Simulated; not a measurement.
# Slab bands of 1T-BiTeBr, 3 layers

Wanted: the bands of 1T-BiTeBr, 3 layers, and its levels against the vacuum.

Method: plane-wave DFT, LDA, built-in PAW, in the first sound run; inputs show where later runs differ.

## Step 1: Set-up

The cell holds 9 atoms: 3 Br, 3 Bi and 3 Te. Cell: a = 4.296 Å, b = 4.296 Å, c = 62.632 Å, α = 90.0°, β = 90.0°, γ = 120.0°. Vacuum lies along c.

## Step 2: Relaxing the slab

The starting cell is a guess, so the in-plane lattice and the atoms are relaxed first, with the slab cut off from its images along the normal.

input.yaml reads:

```yaml
crystal:
  lattice:
    - [4.2965, 0.0, 0.0]
    - [-2.14825, 3.7208781474, 0.0]
    - [0.0, 0.0, 62.6324693023]
  atoms:
    - { symbol: Br, position: [0.6666666667, 0.3333333333, 0.3736081343] }
    - { symbol: Bi, position: [0.0, 0.0, 0.3969845995] }
    - { symbol: Te, position: [0.3333333333, 0.6666666667, 0.4232760323] }
    - { symbol: Br, position: [0.6666666667, 0.3333333333, 0.4751660509] }
    - { symbol: Bi, position: [0.0, 0.0, 0.4985425162] }
    - { symbol: Te, position: [0.3333333333, 0.6666666667, 0.5248339491] }
    - { symbol: Br, position: [0.6666666667, 0.3333333333, 0.5767239677] }
    - { symbol: Bi, position: [0.0, 0.0, 0.6001004329] }
    - { symbol: Te, position: [0.3333333333, 0.6666666667, 0.6263918657] }
  periodic: [true, true, false]
kpoints:
  mp_grid: { grid: [12, 12, 1] }
hamiltonian:
  xc: lda
scf:
  occupations: { method: fermi_dirac, width: 0.1 }
  convergence: { dr2_threshold: 1.0e-09 }
relax:
  f_tol: 0.01
  max_steps: 60
  cell: {}
output:
  write_potential: true
  write_density: true
  volumetric_format: npy
```

Command:

```
$ dft run input.yaml --threads 4 --pin off --max-ram 12288MiB --backend cpu --events-out ev --progress --plain --runs-dir out
```

Numbers of over 12 decimals in the logs are rounded to 6 here.

The program printed:

```text
Warning: relax.cell: scf.convergence.dr2_threshold = 1e-9 eV is looser than the 1.34868542961e-10 eV advised for a relaxation that steers and ends on the stress (1e-10 eV for each atom of the cell: 9, times the square of relax.cell.stress_2d_tol = 0.05 N/m over 25.8 Å (the atoms' height at the walk's start and 5 Å past either face), 1.936e-2 GPa, over a crystal's default 0.05). What an SCF threshold leaves in a stress goes as its square root, and in the free energy as the threshold itself, and one threshold admits the most on a small cell: [figures from the program's tests cut] Set scf.convergence.dr2_threshold to 1.34868542961e-10 eV or tighter. [rest of the remark cut]
Engine: dft, aarch64-unknown-linux-gnu
Pseudopotentials: kind: paw
Pseudopotential: Br, paw, valence charge 7, recommended cutoff 420 eV (normal), Br.paw
Pseudopotential: Bi, paw, valence charge 15, recommended cutoff 420 eV (normal), Bi.paw
Pseudopotential: Te, paw, valence charge 16, recommended cutoff 420 eV (normal), Te.paw
Functional definition: SPW92
  exchange = slater_x
  correlation = pw_c
Crystal: 9 atoms, lattice volume = 1001.290 Å³
Basis set: ecut = 420 eV, 19463 PW (Γ)
Bands: 69, of which v1, the nominal top of the filled ones, is band 57 counted from 1 (56 counted from 0)
Symmetry: 6 space group operations
Space group: P3m1 (ITA 156), of the structure as read, at distance tolerance 1.0e-4 Å
k-points: 19 of 144 (time reversal used)
Non-local potential: Br, projectors of the file, l = 0: 2, l = 1: 2, l = 2: 2
Non-local potential: Bi, projectors of the file, l = 0: 2, l = 1: 2, l = 2: 2, l = 3: 2
Non-local potential: Te, projectors of the file, l = 0: 2, l = 1: 2, l = 2: 2, l = 3: 2
PAW form: soft (Blöchl's): semilocal exchange-correlation on the pseudo side does not see the compensation charge
PAW frozen core: Br, regenerated for the run's functional, and the local potential with it (the file was generated under x = pbe(κ = 0.804, μ = 0.219515), c = pbe(β = 0.066725))
PAW frozen core: Bi, regenerated for the run's functional, and the local potential with it (the file was generated under x = pbe(κ = 0.804, μ = 0.219515), c = pbe(β = 0.066725))
PAW frozen core: Te, regenerated for the run's functional, and the local potential with it (the file was generated under x = pbe(κ = 0.804, μ = 0.219515), c = pbe(β = 0.066725))
PAW one-centre angular grid: Br, 110 points (default); XC on 64 Gauss nodes
PAW one-centre angular grid: Bi, 590 points (default); XC on 64 Gauss nodes
PAW one-centre angular grid: Te, 590 points (default); XC on 64 Gauss nodes
Initial density: superposition of atomic densities (neutral atoms: chi_scale 0, normalization atom), corrected by the library's trained network
Initial wavefunctions: pseudopotential atomic-orbital guess
Functional: x = slater, c = lda
SCF iter   1: F=—  HF=-64823.952570 eV  |F-HF|=—  |Δ(HF+E_count)|=         —  Δρ=2.32e-3  dr2=1.46e-1  ethr=1.77e-3  ⟨swp⟩=19.2  Hψ=9427  notcnv=0
preconditioner: auto → LDOS  [insulator: Δε(μ)=0.552 eV  Ē_g=9.161 eV  σ=0.100 eV  W_gap=0.67  n_scr=138 (ndim 8)  ℏωp=8.6 eV  f_vac=0.690  D(μ)=0.09/eV (n_scr^D=2)  ε∞_Penn≈1.9  β→1.0]
SCF iter   2: F=—  HF=-64824.007069 eV  |F-HF|=—  |Δ(HF+E_count)|=   5.45e-2  Δρ=2.17e-3  dr2=6.67e-1  ethr=1.28e-4  ⟨swp⟩=4.3  Hψ=3602  notcnv=0  defer=42
preconditioner: auto → Resta (q_TF=auto, 1.899 Å⁻¹)  ε∞=1.9  [insulator: Δε(μ)=1.104 eV  Ē_g=9.298 eV  σ=0.100 eV  W_gap=0.97  n_scr=138 (ndim 8)  ℏωp=8.6 eV  f_vac=0.690  D(μ)=0.01/eV (n_scr^D=0)  ε∞_Penn≈1.9  vacuum switching on, ρ_ref=6.3e-3 e/Å³  β→0.5]
SCF iter   3: F=—  HF=-64823.940411 eV  |F-HF|=—  |Δ(HF+E_count)|=   6.67e-2  Δρ=1.04e-3  dr2=9.62e-2  ethr=1.28e-4  ⟨swp⟩=3.5  Hψ=2526  notcnv=0  defer=42
SCF iter   4: F=—  HF=-64823.932970 eV  |F-HF|=—  |Δ(HF+E_count)|=   7.44e-3  Δρ=5.02e-4  dr2=1.76e-2  ethr=8.43e-5  ⟨swp⟩=2.8  Hψ=1647  notcnv=0  defer=42
SCF iter   5: F=—  HF=-64823.931270 eV  |F-HF|=—  |Δ(HF+E_count)|=   1.70e-3  Δρ=2.25e-4  dr2=5.55e-4  ethr=1.55e-5  ⟨swp⟩=2.2  Hψ=2017  notcnv=0  defer=26
SCF iter   6: F=—  HF=-64823.931179 eV  |F-HF|=—  |Δ(HF+E_count)|=   9.10e-5  Δρ=8.02e-5  dr2=1.06e-4  ethr=4.87e-7  ⟨swp⟩=3.0  Hψ=2379  notcnv=0  defer=26
SCF iter   7: F=—  HF=-64823.931193 eV  |F-HF|=—  |Δ(HF+E_count)|=   1.41e-5  Δρ=4.27e-5  dr2=1.52e-4  ethr=9.34e-8  ⟨swp⟩=2.5  Hψ=2107  notcnv=0  defer=26
SCF iter   8: F=—  HF=-64823.931180 eV  |F-HF|=—  |Δ(HF+E_count)|=   1.27e-5  Δρ=1.85e-5  dr2=3.33e-6  ethr=9.34e-8  ⟨swp⟩=2.4  Hψ=1476  notcnv=0  defer=26
SCF iter   9: F=—  HF=-64823.930931 eV  |F-HF|=—  |Δ(HF+E_count)|=   2.49e-4  Δρ=4.75e-6  dr2=3.09e-7  ethr=2.92e-9  ⟨swp⟩=3.0  Hψ=2622  notcnv=0  defer=26
SCF iter  10: F=—  HF=-64823.930931 eV  |F-HF|=—  |Δ(HF+E_count)|=   4.91e-8  Δρ=1.87e-6  dr2=2.85e-8  ethr=2.71e-10  ⟨swp⟩=2.8  Hψ=2298  notcnv=0  defer=26
SCF iter  11: F=—  HF=-64823.930931 eV  |F-HF|=—  |Δ(HF+E_count)|=   8.28e-9  Δρ=4.54e-7  dr2=2.16e-9  ethr=2.50e-11  ⟨swp⟩=3.2  Hψ=2652  notcnv=0  defer=26
SCF iter  12: F=-64823.930931 eV  HF=-64823.930931 eV  |F-HF|=5.97e-10  |Δ(HF+E_count)|=   1.16e-9  Δρ=1.44e-7  dr2=3.53e-10  ethr=1.00e-12  ⟨swp⟩=12.2  Hψ=10115  notcnv=0
SCF 1 converged in 12 iterations: F = -64823.930931 eV  dr2 = 3.53e-10
  greatest PAW one-centre occupation: 0.999 electrons in one spin orbital (limit 2), on the Te atom at site 5 (counted from 0), in its partial waves of l = 2
relax step   1: F+E_penalty+E_count = -64823.93093118 eV  Δ(F+E_penalty+E_count) = +0.000e0 eV  max|allowed force component| = 1.280e0 eV/Å  Δτ_max = 0.0000 Å  P = +5.411 N/m  Ω = 1001.290 Å³  fix = [c, alpha, beta]  reactions: c +0.000 N/m  (12 SCF iters, accepted)
Crystal: 9 atoms, lattice volume = 1008.979 Å³
Basis set: ecut = 420 eV, 19607 PW (Γ)
Initial density: handed on by an earlier stage of this run
Initial wavefunctions: those handed on with the density
iter 1 solved again at ethr=5.19e-4 eV; its pass at ethr=3.10e-3 eV (dr2=5.92e-1 eV) is discarded
SCF iter   1: F=—  HF=-64824.579404 eV  |F-HF|=—  |Δ(HF+E_count)|=         —  Δρ=2.64e-3  dr2=7.09e-1  ethr=5.19e-4  ⟨swp⟩=2.1  Hψ=7599  notcnv=0
eigensolver tolerance schedule calibrated: the retry pair's looser diagonalisation under-reported the residual by θ = 0.16 (0.21/decade); ethr = c·dr2/N_el runs at the constant in force after the calibration composes with the one it found (an armed cap, an earlier calibration), c = 2.2e-2
[...]
SCF 3 converged in 12 iterations: F = -64824.548079 eV  dr2 = 9.74e-10
relax step   3: F+E_penalty+E_count = -64824.54807854 eV  Δ(F+E_penalty+E_count) = -4.855e-2 eV  max|allowed force component| = 9.190e-2 eV/Å  Δτ_max = 0.0865 Å  P = -0.926 N/m  Ω = 983.479 Å³  energy of the carried Pulay correction = +1.021e-3 eV  fix = [c, alpha, beta]  reactions: c -0.000 N/m  (12 SCF iters, accepted)
[...]
relax step   4: F+E_penalty+E_count = -64824.55424754 eV  Δ(F+E_penalty+E_count) = -6.169e-3 eV  max|allowed force component| = 1.783e-2 eV/Å  Δτ_max = 0.0294 Å  P = -0.073 N/m  Ω = 972.722 Å³  energy of the carried Pulay correction = +1.647e-3 eV  fix = [c, alpha, beta]  reactions: c -0.000 N/m  (12 SCF iters, accepted)
[...]
relax step   5: F+E_penalty+E_count = -64824.55481852 eV  Δ(F+E_penalty+E_count) = -5.710e-4 eV  max|allowed force component| = 4.734e-3 eV/Å  Δτ_max = 0.0234 Å  P = +0.022 N/m  Ω = 970.832 Å³  energy of the carried Pulay correction = +1.757e-3 eV  fix = [c, alpha, beta]  reactions: c +0.000 N/m  (11 SCF iters, accepted)
[...]
relax step   6: F+E_penalty+E_count = -64824.55488751 eV  Δ(F+E_penalty+E_count) = -6.900e-5 eV  max|allowed force component| = 2.006e-3 eV/Å  Δτ_max = 0.0115 Å  P = +0.011 N/m  Ω = 970.574 Å³  energy of the carried Pulay correction = +1.772e-3 eV  fix = [c, alpha, beta]  reactions: c +0.000 N/m  (10 SCF iters, accepted)
Initial wavefunctions: pseudopotential atomic-orbital guess (no wavefunctions were taken with the density)
iter 1 solved again at ethr=2.32e-6 eV; its pass at ethr=3.10e-3 eV (dr2=2.64e-3 eV) is discarded
SCF iter   1: F=—  HF=-64824.553373 eV  |F-HF|=—  |Δ(HF+E_count)|=         —  Δρ=2.01e-5  dr2=6.40e-7  ethr=2.32e-6  ⟨swp⟩=5.8  Hψ=13810  notcnv=0
eigensolver tolerance schedule: the retry pair's looser diagonalisation over-reported the residual by 4127.00 of it (diagonalisation noise at an unbounded share of the residual, at the tolerance the schedule requests for it); recorded, not acted on — ethr = c·dr2/N_el stays at c = 1.0e-1
preconditioner: auto → LDOS  [insulator: Δε(μ)=0.446 eV  Ē_g=8.798 eV  σ=0.100 eV  W_gap=0.64  n_scr=140 (ndim 8)  ℏωp=8.7 eV  f_vac=0.683  D(μ)=0.14/eV (n_scr^D=2)  ε∞_Penn≈2.0  β→1.0]
SCF iter   2: F=—  HF=-64824.553121 eV  |F-HF|=—  |Δ(HF+E_count)|=   2.52e-4  Δρ=3.99e-6  dr2=3.60e-7  ethr=5.61e-10  ⟨swp⟩=5.3  Hψ=4753  notcnv=0
SCF iter   3: F=—  HF=-64824.553121 eV  |F-HF|=—  |Δ(HF+E_count)|=   7.35e-9  Δρ=3.30e-6  dr2=5.46e-7  ethr=3.16e-10  ⟨swp⟩=2.7  Hψ=2601  notcnv=0
SCF iter   4: F=—  HF=-64824.553121 eV  |F-HF|=—  |Δ(HF+E_count)|=   9.48e-8  Δρ=1.61e-6  dr2=2.18e-7  ethr=3.16e-10  ⟨swp⟩=2.9  Hψ=1998  notcnv=0
SCF iter   5: F=—  HF=-64824.553121 eV  |F-HF|=—  |Δ(HF+E_count)|=   2.51e-8  Δρ=5.84e-7  dr2=1.49e-8  ethr=1.91e-10  ⟨swp⟩=2.0  Hψ=1741  notcnv=0
SCF iter   6: F=—  HF=-64824.553121 eV  |F-HF|=—  |Δ(HF+E_count)|=   3.09e-9  Δρ=2.69e-7  dr2=2.27e-9  ethr=1.31e-11  ⟨swp⟩=3.3  Hψ=2771  notcnv=0
SCF iter   7: F=-64824.553121 eV  HF=-64824.553121 eV  |F-HF|=1.24e-9  |Δ(HF+E_count)|=  3.86e-10  Δρ=1.26e-7  dr2=4.87e-10  ethr=1.00e-12  ⟨swp⟩=18.7  Hψ=10537  notcnv=0
SCF 7 converged in 7 iterations: F = -64824.553121 eV  dr2 = 4.87e-10
relax step   7: F+E_penalty+E_count = -64824.55312117 eV  Δ(F+E_penalty+E_count) = +1.766e-3 eV  max|allowed force component| = 2.100e-3 eV/Å  Δτ_max = 0.0000 Å  P = +0.010 N/m  Ω = 970.574 Å³  fix = [c, alpha, beta]  reactions: c +0.000 N/m  stress off target by 9.60e-3 N/m on what of the cell is left free  SCF on the basis re-selected at this cell (its energy is not comparable with the rows above)  (7 SCF iters)
basis re-selected at this cell: Δ(F+E_penalty+E_count) = +1.766e-3 eV, ΔP = -0.001 N/m vs the last step (what re-selecting the basis moved, of the pressure what is left beyond the Pulay correction that the steps carried, after the strain that the cell walked since its last selection, with what the two solves' SCF thresholds leave and, on support functions, any second-order correction that the steps lacked; it is no m [...]
WARN: The output density's exchange-correlation potential varies sharply where the density is thin. Do not read a vacuum level from v_tot or v_xc, or from such a field of the output density. On a cell that repeats whose density bears no net charge and no dipole along the vacuum's axis use v_es (v_loc + v_h of the components); under efield.dipole_correction with no amplitude use v_es + v_field, which holds any externa [...]
SCF converged after 7 iterations
Free energy (F): -64824.553121 eV
Harris-Foulkes:  -64824.553121 eV  (|F-HF|=1.24e-9)
Internal energy: -64824.546227 eV  (E = F + TS)
E sigma→0 (E₀):  -64824.549674 eV
Entropy (-TS):   -0.006894 eV (-0.766 meV/atom)
Fermi energy:    -5.242331 eV
--- Per-component energies (eV) ---
  E_band       = -2719.630624
  E_kinetic    = 1854.030528
  E_local      = -727085.089365  (includes V_loc(G=0)·N_el)
  E_nonlocal   = 997.797831
  E_hartree    = 362314.468875
  E_xc         = -1608.365648
  E_vxc        = -1064.799571  (∫ρ·V_xc dr)
  E_paw        = -51069.488777  (= ΣΔE_a)
  E_vpaw       = -2050.495204  (= ΣTr[D̂ρ^β])
  E_aug_tail   = -0.002142  (compensation charges beyond the density's cutoff)
  E_ewald      = 349769.461608
  E_core_change = 2.640863  (= ΣΔE_core)
  E_smearing   = -0.006894  (= −TS)
  E_closure    = -0.000000  (closes the sum)
  Σ components = -64824.553121   (vs F -64824.553121, Δ=0.00e0)
--- Forces (eV/Å), atoms counted from 1 ---
  atom   1  Br     0.00000000     0.00000000    -0.00192202
  atom   2  Bi    -0.00000000    -0.00000000    -0.00120458
  atom   3  Te    -0.00000000    -0.00000000     0.00164622
  atom   4  Br     0.00000000     0.00000000    -0.00176480
  atom   5  Bi     0.00000000    -0.00000000    -0.00052809
  atom   6  Te    -0.00000000     0.00000000     0.00085854
  atom   7  Br     0.00000000     0.00000000    -0.00150908
  atom   8  Bi    -0.00000000    -0.00000000     0.00039110
  atom   9  Te     0.00000000    -0.00000000    -0.00004707
  max |Σ_I F_I| component: 4.08e-3 eV/Å
--- 2D stress c σ (N/m, compression-positive) ---
        0.009598      -0.000000      -0.000000
        0.000000       0.009598      -0.000000
       -0.000000      -0.000000       0.000000
  P = ½ c Tr σ = 0.0096 N/m
--- Band table (eV; the first three rows and the last of 19) ---
  k-point 0: bands = [... 53 lower, -6.4887, -5.8781, -5.8781, -5.7922, -5.1774, -4.5302, -4.2660, -4.2660, ... 8 higher]
  k-point 1: bands = [... 53 lower, -6.4187, -6.0899, -5.9351, -5.6547, -4.8775, -4.3219, -4.1568, -4.1455, ... 8 higher]
  k-point 2: bands = [... 53 lower, -6.5585, -6.2796, -6.0665, -5.6739, -4.6976, -4.0116, -3.8700, -3.7656, ... 8 higher]
  k-point 18: bands = [... 53 lower, -6.9075, -6.8139, -6.5498, -6.0578, -4.0607, -3.1812, -3.1131, -2.8271, ... 8 higher]
  the weakly bound empty levels are not read free of the cell's end (no_gap_told)
--- Relaxed structure (6 steps of the walk, 6 accepted, 1 SCFs on fresh bases) ---
  F+E_penalty+E_count = -64824.55312117 eV   max|allowed force component| = 2.100e-3 eV/Å   (the final SCF, on the basis selected at the relaxed cell)
  cell:  # Å, volume = 970.5741 Å³
    - [4.230087, -4.9155672800398645e-18, 0]
    - [-2.115043, 3.663363, 0]
    - [0, 0, 62.6324693023]
  atoms:
    - { symbol: Br, position: [0.666667, 0.333333, 0.369572] }
    - { symbol: Bi, position: [-1.0980983868458936e-18, 0, 0.398002] }
    - { symbol: Te, position: [0.333333, 0.666667, 0.425831] }
    - { symbol: Br, position: [0.666667, 0.333333, 0.471101] }
    - { symbol: Bi, position: [-1.4013927781714551e-18, 0, 0.499841] }
    - { symbol: Te, position: [0.333333, 0.666667, 0.527620] }
    - { symbol: Br, position: [0.666667, 0.333333, 0.572891] }
    - { symbol: Bi, position: [-1.55662769702125e-18, 0, 0.601543] }
    - { symbol: Te, position: [0.333333, 0.666667, 0.629225] }
```

It took 6.2 min on 4 threads of Arm Neoverse V1, shared host; peak memory 2.3 GiB; 24 min of CPU time.

Relaxation path:

| step | energy less that of the first step (eV) | largest force component (eV/Å) | volume (Å³) |
| --- | --- | --- | --- |
| 1 | 0.0000 | 1.2805 | 1001.29 |
| 2 | -0.5686 | 0.2058 | 1008.98 |
| 3 | -0.6171 | 0.0919 | 983.48 |
| 4 | -0.6233 | 0.0178 | 972.72 |
| 5 | -0.6239 | 0.0047 | 970.83 |
| 6 | -0.6240 | 0.0020 | 970.57 |
| 7* | -0.6222 | 0.0021 | 970.57 |

Relaxation steps marked * repeat the geometry before them on a plane-wave basis chosen anew for their cell, so energy and pressure can jump there.

Forces are held to the 6 operations that the run works with; a distortion that breaks them can't arise in this run.

| cell as run | before | after | change |
| --- | --- | --- | --- |
| a (Å) | 4.296 | 4.230 | -1.5 % |
| b (Å) | 4.296 | 4.230 | -1.5 % |

The atoms that moved most (Å, along periodic axes as changes of fractional coordinates times the final cell, across vacuum about the mean position):

| atom | dx | dy | dz | length |
| --- | --- | --- | --- | --- |
| Br4 | 0.000 | 0.000 | -0.255 | 0.255 |
| Br1 | 0.000 | 0.000 | -0.253 | 0.253 |
| Br7 | 0.000 | 0.000 | -0.240 | 0.240 |
| Te9 | 0.000 | 0.000 | 0.177 | 0.177 |
| Te6 | 0.000 | 0.000 | 0.175 | 0.175 |
| Te3 | 0.000 | 0.000 | 0.160 | 0.160 |
| Bi8 | 0.000 | 0.000 | 0.090 | 0.090 |
| Bi5 | 0.000 | 0.000 | 0.081 | 0.081 |

This step gave:

```
energy at zero smearing : -64824.5497 eV
```

The lattice constant a goes from 4.296 to 4.230 Å.

(Continued in part 2 of 3.)

[Logs are printed without paths, hosts, clocks, repeated set-up lines and the standing remarks that a program may print on its own settings, such as how far it seeks lower states.]

[Hosts, paths, dates, database ids (printed as entryN), source tags and the programs' standing remarks are cut or masked in the printed files.]

[Maps of the electrostatic potential energy from the program leave out the sawtooth potential of an applied field or a dipole correction, so their vacuum need not be flat; planar profiles and work functions include it.]
